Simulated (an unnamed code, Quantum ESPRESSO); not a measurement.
# Work function of Be(0001), 4 layers, one monolayer of H on fcc sites, part 2 of 6

Aim: the work function of each face of Be(0001), 4 layers, one monolayer of H on fcc sites, and how it moves with functional, pseudopotentials and boundary condition.

Quantum ESPRESSO 7.5; plane-wave DFT, PBE, GBRV ultrasoft pseudopotentials; geometry and cross-check by the unnamed code with PAW datasets.

So far. Step 2 (Geometry from the unnamed code): The relaxation lowers the energy by 15 meV an atom. Held were the atoms numbered 1 and 2; the forces quoted are those on the free ones.

## 3. SCF with pw.x

The two faces differ, so the slab has a dipole. tefield with eamp = 0 and dipfield cancel the false field of the periodic images; the ramp (emaxpos, eopreg) must lie in the vacuum. pw.x drops all symmetry for this, which costs k-points.

Level of this step: plane-wave DFT, PBE, GBRV ultrasoft pseudopotentials (Quantum ESPRESSO 7.5).

scf.in

```
&control
  prefix = 'scf'
  outdir = './out'
  pseudo_dir = './pseudo'
  calculation = 'scf'
  tprnfor = .true.
  tefield = .true.
  dipfield = .true.
/
&system
  ibrav = 0
  nat = 5
  ntyp = 2
  ecutwfc = 40
  ecutrho = 200
  occupations = 'smearing'
  smearing = 'mv'
  degauss = 0.02
  edir = 3
  emaxpos = 0.97
  eopreg = 0.04
  eamp = 0.0
/
&electrons
  conv_thr = 1e-07
  mixing_beta = 0.4
  electron_maxstep = 120
  mixing_mode = 'local-TF'
/
ATOMIC_SPECIES
  Be  9.0122  be_pbe_v1.4.uspp.F.UPF
  H   1.0080  h_pbe_v1.4.uspp.F.UPF
CELL_PARAMETERS angstrom
  2.29000000001942 0.00000000000000 0.00000000000000
  1.14500000000971 1.98319817468318 0.00000000000000
  0.00000000000000 0.00000000000000 24.38264500000000
ATOMIC_POSITIONS crystal
  Be  0.666666666667 0.666666666667 0.340406055200
  Be  -0.000000000000 -0.000000000000 0.413991796200
  Be  0.666666666667 0.666666666667 0.487223257010
  Be  -0.000000000000 -0.000000000000 0.562543140344
  H   0.333333333333 0.333333333333 0.597971686965
K_POINTS automatic
  12 12 1 0 0 0
```

Started as:

```console
$ OMP_NUM_THREADS=1 mpirun -n 2 pw.x -nk 2 -in scf.in > scf.out
```

The program printed:

```text
Program PWSCF v.7.5 starts
[citation notice left out]

     Parallel version (MPI & OpenMP), running on       2 processor cores
     Number of MPI processes:                 2
     Threads/MPI process:                     1

     MPI processes distributed on     1 nodes
[...]
Current dimensions of program PWSCF are:
     Max number of different atomic species (ntypx) = 10
     Max number of k-points (npk) =  40000
     Max angular momentum in pseudopotentials (lmaxx) =  4
     Presently no symmetry can be used with electric field

     K-points division:     npool     =       2
     Subspace diagonalization in iterative solution of the eigenvalue problem:
     a serial algorithm will be used

     G-vector sticks info
     --------------------
     sticks:   dense  smooth     PW     G-vecs:    dense   smooth      PW
     Sum         253     199     73                35667    25427    5585

     Using Slab Decomposition

     bravais-lattice index     =            0
     lattice parameter (alat)  =       4.3275  a.u.
     unit-cell volume          =     747.2725 (a.u.)^3
     number of atoms/cell      =            5
     number of atomic types    =            2
     number of electrons       =        17.00
     number of Kohn-Sham states=           13
     kinetic-energy cutoff     =      40.0000  Ry
     charge density cutoff     =     200.0000  Ry
     scf convergence threshold =      1.0E-07
     mixing beta               =       0.4000
     number of iterations used =            8  local-TF  mixing
     Exchange-correlation=  SLA  PW   PBX  PBC
                           (   1   4   3   4   0   0   0)

     celldm(1)=   4.327473  celldm(2)=   0.000000  celldm(3)=   0.000000
     celldm(4)=   0.000000  celldm(5)=   0.000000  celldm(6)=   0.000000

     crystal axes: (cart. coord. in units of alat)
               a(1) = (   1.000000   0.000000   0.000000 )
               a(2) = (   0.500000   0.866025   0.000000 )
               a(3) = (   0.000000   0.000000  10.647443 )

     reciprocal axes: (cart. coord. in units 2 pi/alat)
               b(1) = (  1.000000 -0.577350  0.000000 )
               b(2) = (  0.000000  1.154701  0.000000 )
               b(3) = (  0.000000  0.000000  0.093919 )

     PseudoPot. # 1 for Be read from file:
     ./pseudo/be_pbe_v1.4.uspp.F.UPF
     Pseudo is Ultrasoft, Zval =  4.0
     Generated by new atomic code, or converted to UPF format
     Using radial grid of  769 points,  6 beta functions with:
                l(1) =   0
                l(2) =   0
                l(3) =   0
                l(4) =   1
                l(5) =   1
                l(6) =   2
     Q(r) pseudized with 10 coefficients,  rinner =    1.000   1.000   1.000
                                                       1.000   1.000

     PseudoPot. # 2 for H  read from file:
     ./pseudo/h_pbe_v1.4.uspp.F.UPF
     Pseudo is Ultrasoft, Zval =  1.0
     Generated by new atomic code, or converted to UPF format
     Using radial grid of  615 points,  2 beta functions with:
                l(1) =   0
                l(2) =   0
     Q(r) pseudized with  8 coefficients,  rinner =    0.700

     atomic species   valence    mass     pseudopotential
     Be                4.00     9.01220     Be( 1.00)
     H                 1.00     1.00800     H ( 1.00)

     No symmetry found

   Cartesian axes

     site n.     atom                  positions (alat units)
         1        Be     tau(   1) = (   1.0000000   0.5773503   3.6244541  )
         2        Be     tau(   2) = (   0.0000000   0.0000000   4.4079541  )
         3        Be     tau(   3) = (   1.0000000   0.5773503   5.1876820  )
         4        Be     tau(   4) = (   0.0000000   0.0000000   5.9896462  )
         5        H      tau(   5) = (   0.5000000   0.2886751   6.3668696  )

     number of k points=    74  Marzari-Vanderbilt smearing, width (Ry)=  0.0200
                       cart. coord. in units 2pi/alat
        k(    1) = (   0.0000000   0.0000000   0.0000000), wk =   0.0138889
        k(    2) = (   0.0000000   0.0962250   0.0000000), wk =   0.0277778
        k(    3) = (   0.0000000   0.1924501   0.0000000), wk =   0.0277778
        k(    4) = (   0.0000000   0.2886751   0.0000000), wk =   0.0277778
        k(    5) = (   0.0000000   0.3849002   0.0000000), wk =   0.0277778
        k(    6) = (   0.0000000   0.4811252   0.0000000), wk =   0.0277778
        k(    7) = (   0.0000000  -0.5773503   0.0000000), wk =   0.0138889
        k(    8) = (   0.0833333  -0.0481125   0.0000000), wk =   0.0277778
        k(    9) = (   0.0833333   0.0481125   0.0000000), wk =   0.0277778
        k(   10) = (   0.0833333   0.1443376   0.0000000), wk =   0.0277778
[...]
k(   74) = (  -0.5000000  -0.2886751   0.0000000), wk =   0.0138889

     Dense  grid:    35667 G-vectors     FFT dimensions: (  20,  20, 216)

     Smooth grid:    25427 G-vectors     FFT dimensions: (  18,  18, 192)

     Initial potential from superposition of free atoms

     starting charge      16.9994, renormalised to      17.0000

     negative rho (up, down):  9.978E-05 0.000E+00

     Adding external electric field

     Computed dipole along edir(3) :
        Dipole               -0.0002 Ry au,         -0.0005 Debye
        Dipole field         -0.0000 Ry au,

        Potential amp.        0.0003 Ry
        Total length         44.2335 bohr

     Starting wfcs are   21 randomized atomic wfcs

     Self-consistent Calculation

     iteration #  1     ecut=    40.00 Ry     beta= 0.40
     Davidson diagonalization with overlap
     ethr =  1.00E-02,  avg # of iterations =  3.1

     negative rho (up, down):  4.944E-06 0.000E+00

     Adding external electric field

     Computed dipole along edir(3) :
        Dipole               -0.0027 Ry au,         -0.0069 Debye
        Dipole field         -0.0000 Ry au,

        Potential amp.        0.0040 Ry
        Total length         44.2335 bohr

     total energy              =    -114.10339260 Ry
     estimated scf accuracy    <       0.20133191 Ry

     iteration #  2     ecut=    40.00 Ry     beta= 0.40
[...]
negative rho (up, down):  1.016E-06 0.000E+00

[...]
negative rho (up, down):  4.534E-03 0.000E+00

[...]
Dipole                0.0611 Ry au,          0.1554 Debye
[...]
total energy              =    -114.07199682 Ry
     estimated scf accuracy    <       0.02307878 Ry

     iteration # 11     ecut=    40.00 Ry     beta= 0.40
[...]
negative rho (up, down):  2.701E-03 0.000E+00

[...]
Dipole                0.0783 Ry au,          0.1991 Debye
[...]
total energy              =    -114.07165126 Ry
     estimated scf accuracy    <       0.00915208 Ry

     iteration # 12     ecut=    40.00 Ry     beta= 0.40
[...]
negative rho (up, down):  2.409E-03 0.000E+00

[...]
Dipole                0.0795 Ry au,          0.2021 Debye
[...]
total energy              =    -114.07167432 Ry
     estimated scf accuracy    <       0.00114502 Ry

     iteration # 13     ecut=    40.00 Ry     beta= 0.40
[...]
negative rho (up, down):  3.594E-03 0.000E+00

[...]
Dipole                0.0764 Ry au,          0.1941 Debye
[...]
total energy              =    -114.07173934 Ry
     estimated scf accuracy    <       0.00016390 Ry

     iteration # 14     ecut=    40.00 Ry     beta= 0.40
[...]
negative rho (up, down):  2.452E-03 0.000E+00

[...]
Dipole                0.0660 Ry au,          0.1676 Debye
[...]
total energy              =    -114.07169053 Ry
     estimated scf accuracy    <       0.00009806 Ry

     iteration # 15     ecut=    40.00 Ry     beta= 0.40
[...]
negative rho (up, down):  1.469E-03 0.000E+00

[...]
Dipole                0.0645 Ry au,          0.1640 Debye
[...]
total energy              =    -114.07169948 Ry
     estimated scf accuracy    <       0.00001004 Ry

     iteration # 16     ecut=    40.00 Ry     beta= 0.40
[...]
negative rho (up, down):  5.887E-04 0.000E+00

[...]
Dipole                0.0622 Ry au,          0.1582 Debye
[...]
total energy              =    -114.07170010 Ry
     estimated scf accuracy    <       0.00000462 Ry

     iteration # 17     ecut=    40.00 Ry     beta= 0.40
[...]
negative rho (up, down):  3.878E-04 0.000E+00

[...]
Dipole                0.0617 Ry au,          0.1569 Debye
[...]
total energy              =    -114.07170381 Ry
     estimated scf accuracy    <       0.00001098 Ry

     iteration # 18     ecut=    40.00 Ry     beta= 0.40
[...]
negative rho (up, down):  1.595E-04 0.000E+00

[...]
Dipole                0.0615 Ry au,          0.1562 Debye
[...]
total energy              =    -114.07170557 Ry
     estimated scf accuracy    <       0.00000278 Ry

     iteration # 19     ecut=    40.00 Ry     beta= 0.40
[...]
negative rho (up, down):  1.369E-04 0.000E+00

[...]
Dipole                0.0612 Ry au,          0.1556 Debye
[...]
total energy              =    -114.07170562 Ry
     estimated scf accuracy    <       0.00000061 Ry

     iteration # 20     ecut=    40.00 Ry     beta= 0.40
[...]
negative rho (up, down):  1.281E-04 0.000E+00

[...]
Dipole                0.0610 Ry au,          0.1551 Debye
[...]
total energy              =    -114.07170560 Ry
     estimated scf accuracy    <       0.00000014 Ry

     iteration # 21     ecut=    40.00 Ry     beta= 0.40
[...]
negative rho (up, down):  1.241E-04 0.000E+00

[...]
Dipole                0.0619 Ry au,          0.1574 Debye
[...]
End of self-consistent calculation

          k = 0.0000 0.0000 0.0000 (  3291 PWs)   bands (ev):

  -100.7167-100.0320 -99.8592 -99.8113 -11.7272 -10.3723  -8.5469  -6.2474
    -3.1451   1.8878   3.1329   3.6897   4.1469

          k = 0.0000 0.0962 0.0000 (  3259 PWs)   bands (ev):

  -100.7157-100.0310 -99.8583 -99.8104 -11.5315 -10.1734  -8.3405  -6.0214
    -2.9169   2.0729   3.3611   3.9291   4.3964

          k = 0.0000 0.1925 0.0000 (  3233 PWs)   bands (ev):

  -100.7134-100.0287 -99.8559 -99.8084 -10.9479  -9.5784  -7.7258  -5.3507
    -2.2407   2.5729   4.0346   4.6543   5.1386

          k = 0.0000 0.2887 0.0000 (  3206 PWs)   bands (ev):

  -100.7103-100.0256 -99.8527 -99.8056  -9.9907  -8.5953  -6.7214  -4.2665
    -1.1607   3.0866   5.0514   5.8254   6.2414

          k = 0.0000 0.3849 0.0000 (  3176 PWs)   bands (ev):

  -100.7072-100.0225 -99.8495 -99.8028  -8.7073  -7.2503  -5.3843  -2.8885
     0.0318   2.5249   4.2705   5.8446   6.5984

          k = 0.0000 0.4811 0.0000 (  3162 PWs)   bands (ev):

  -100.7050-100.0203 -99.8473 -99.8008  -7.2786  -5.6367  -3.9397  -1.9526
    -0.3664   2.0937   3.0072   3.8862   5.7770

[...]
the Fermi energy is    -0.5022 ev

!    total energy              =    -114.07170553 Ry
     estimated scf accuracy    <       0.00000008 Ry
     smearing contrib. (-TS)   =      -0.00036573 Ry
     internal energy E=F+TS    =    -114.07133980 Ry

     The total energy is F=E-TS. E is the sum of the following terms:
     one-electron contribution =    -887.52500672 Ry
     hartree contribution      =     426.13230765 Ry
     xc contribution           =     -20.98317211 Ry
     ewald contribution        =     368.30446686 Ry
     electric field correction =       0.00006452 Ry

     convergence has been achieved in  21 iterations

     Forces acting on atoms (cartesian axes, Ry/au):

     atom    1 type  1   force =    -0.00000003    0.00000003   -0.00107116
     atom    2 type  1   force =     0.00000007   -0.00000005    0.00106190
     atom    3 type  1   force =     0.00000001    0.00000002    0.00036107
     atom    4 type  1   force =    -0.00000002    0.00000004   -0.00017287
     atom    5 type  2   force =    -0.00000003   -0.00000003   -0.00017894

     Total force =     0.001571     Total SCF correction =     0.000998
     SCF correction compared to forces is large: reduce conv_thr to get better values

[...]
=------------------------------------------------------------------------------=
   JOB DONE.
=------------------------------------------------------------------------------=
[key lines of the parts left out:]
Dipole field          0.0010 Ry au,
```

This step gave:

| Item | Value |
| --- | --- |
| free energy | -1552.0246 eV |
| Fermi energy | -0.5022 eV |
| dipole along the normal | 0.03277 e·Å |

The run needed 21 iterations to bring the estimated error under 1e-07 Ry; the largest force on any atom, held or free, is 0.03 eV/Å.

## 4. Electrostatic potential

plot_num = 11 writes the bare and Hartree potential. It leaves out exchange and correlation, which fade slowly, so it flattens close to the surface.

pot.in

```
&inputpp
  prefix = 'scf'
  outdir = './out'
  filplot = 'pot.dat'
  plot_num = 11
/
```

Started as:

```console
$ OMP_NUM_THREADS=1 mpirun -n 2 pp.x -in pot.in > pot.out
```

The program printed:

```text
[banner, memory and clock lines left out]
Program POST-PROC v.7.5 starts

          URL

     ./out/scf.save/

     IMPORTANT: XC functional enforced from input :
     Exchange-correlation= PBE
                           (   1   4   3   4   0   0   0)
     Any further DFT definition will be discarded
     Please, verify this is what you really want

     negative rho (up, down):  1.241E-04 0.000E+00

     Adding external electric field

     Computed dipole along edir(3) :
        Dipole                0.0619 Ry au,          0.1574 Debye
        Dipole field          0.0010 Ry au,

        Potential amp.       -0.0922 Ry
        Total length         44.2335 bohr

     Calling punch_plot, plot_num =  11

     Adding external electric field

     Computed dipole along edir(3) :
        Dipole                0.0619 Ry au,          0.1574 Debye
        Dipole field          0.0010 Ry au,

        Potential amp.       -0.0922 Ry
        Total length         44.2335 bohr

     Writing data to file  pot.dat
     Message from routine chdens:
     namelist plot not found or invalid, exiting
```

This step gave:

* work function of the upper face: 3.810 eV
* slope of the potential above: 8.93e-6 eV/Å
* upper vacuum line continued to the top atoms, over the Fermi level: 3.810 eV
* work function of the lower face: 5.116 eV
* slope of the potential below: -5.99e-5 eV/Å
* lower vacuum line continued to the bottom atoms, over the Fermi level: 5.116 eV

The potential energy, planar mean oscillates, so the rows of the table below give means over windows of 1 Å about each position, cut where the curve ends. Its maxima inside the range that stand out by 2 % of the span (Å: eV): 2.1: 5.12, 9.1: -1.22, 10.9: -1.54, 12.8: -1.23. Its minima: 8.2: -7.19, 10.0: -7.62, 11.9: -7.96, 13.9: -8.74.

Electrostatic potential energy of an electron, with the sawtooth; zero at the Fermi level. Potential energy, planar mean against z; means over each step:

z (Å), potential energy, planar mean (eV) and a bar from the least value:
```
        0       5.03 ##############################
        1       5.12 ##############################
        2       5.12 ##############################
        3       5.12 ##############################
        4       5.12 ##############################
        5       5.11 ##############################
        6       4.98 ##############################
        7       3.29 ##########################
        8      -5.21 ######
        9      -3.39 ##########
       10      -6.79 ##
       11      -3.43 ##########
       12      -6.96 ##
       13      -3.76 #########
       14      -7.62 
       15       0.14 ##################
       16       3.64 ###########################
       17       3.80 ###########################
       18       3.81 ###########################
       19       3.81 ###########################
       20       3.81 ###########################
       21       3.81 ###########################
       22       3.81 ###########################
       23       3.81 ###########################
       24       4.15 ############################
```

Electrostatic potential energy in the ca plane at fractional y = 0.667, with atoms of Be within 0.2 Å of it. With pseudopotentials it is smooth inside the atoms' cores, unlike the true potential.

Values in eV, 5 rows by 16 columns, each cell a mean:
```
  5  -2 -16  -3  -2 -11 -12  -3  -1   3   4   4   4   4   4   4
  5  -4 -13  -4   0 -11 -11  -1   1   3   4   4   4   4   4   4
  5  -1 -15  -3  -2 -10 -11  -3  -1   3   4   4   4   4   4   4
  5   2  -3  -3  -8  -2  -2  -7  -5   2   4   4   4   4   4   4
  5   2  -3  -3  -8  -3  -3  -7  -5   3   4   4   4   4   4   4
```
Columns run along c (16.0 Å, from fractional 0.25 to 0.91 of the cell; values clipped at the 3rd and 97th percentile), rows up along a (2.3 Å). Atoms in or near the plane, at fractional coordinates: Be at (0.34, 0.67), Be at (0.49, 0.67).

The vacuum is flat to 0.1 meV/Å, so its level is well defined. Inside the slab the curve depends on the local part of the pseudopotentials; only the vacuum level has a meaning of its own.

## 5. Density by pp.x

The density shows how far the electrons spill into the vacuum.

rho.in

```
&inputpp
  prefix = 'scf'
  outdir = './out'
  filplot = 'rho.dat'
  plot_num = 0
/
```

Started as:

```console
$ OMP_NUM_THREADS=1 mpirun -n 2 pp.x -in rho.in > rho.out
```

The program printed:

```text
[banner, memory and clock lines left out]
Program POST-PROC v.7.5 starts

          URL

     ./out/scf.save/

     IMPORTANT: XC functional enforced from input :
     Exchange-correlation= PBE
                           (   1   4   3   4   0   0   0)
     Any further DFT definition will be discarded
     Please, verify this is what you really want

     negative rho (up, down):  1.241E-04 0.000E+00

     Adding external electric field

     Computed dipole along edir(3) :
        Dipole                0.0619 Ry au,          0.1574 Debye
        Dipole field          0.0010 Ry au,

        Potential amp.       -0.0922 Ry
        Total length         44.2335 bohr

     Calling punch_plot, plot_num =   0
     Writing data to file  rho.dat
     Message from routine chdens:
     namelist plot not found or invalid, exiting
```

Numbers from this step:

| Quantity | Value |
| --- | --- |
| electrons by integration | 17.00 e |

The valence density, planar mean oscillates, so the rows of the table below give means over windows of 1.81 Å about each position, cut where the curve ends. Its maxima inside the range that stand out by 2 % of the span (Å: e/Å³): 8.4: 1.33, 10.0: 1.33, 11.9: 1.36, 13.8: 1.33. Its minima: 9.3: 0.245, 11.1: 0.252, 13.1: 0.248.

Mean over planes. The valence density, planar mean by z; means over each step:

```
z (Å)  valence density, planar mean (e/Å³)
 2.71                                    0
 4.52                               1.8e-4
 6.33                               0.0194
 8.14                                0.448
 9.95                                0.489
11.76                                0.487
13.57                                0.515
15.38                                0.108
17.20                               4.3e-4
19.00                               1.4e-6
```

Valence density in the ca plane at fractional y = 0.667, with atoms of Be within 0.2 Å of it. It is the smooth field of the valence electrons, not physical close to the nuclei.

Ten steps, logarithmic in the rise over the least value, from '0' (0 e/Å³) to '9' (17 e/Å³), each cell a mean:
```
00001133112222224222121110000000000000000000
00000287222222248622111110000000000000000000
00000298222222269722111110000000000000000000
00001165212222236422111110000000000000000000
00001122111222222221112110000000000000000000
00001122111211112211122211000000000000000000
00001112111111111111122221000000000000000000
00001111111121111111122211000000000000000000
```
Columns run along c (16.0 Å, from fractional 0.25 to 0.91 of the cell), rows up along a (2.3 Å). Atoms in or near the plane, at fractional coordinates: Be at (0.34, 0.67), Be at (0.49, 0.67).

The density integrates to 17.000 electrons, as the 17 of the input ask.

(Continued in part 3 of 6.)

[Logs are printed without paths, hosts, clocks, repeated set-up lines and the standing remarks that a program may print on its own settings, such as how far it seeks lower states.]

[Hosts, paths, dates, database ids (printed as entryN), source tags and the programs' standing remarks are cut or masked in the printed files.]

[Maps of the electrostatic potential energy from the unnamed code leave out the sawtooth potential of an applied field or a dipole correction, so their vacuum need not be flat; planar profiles and work functions include it.]
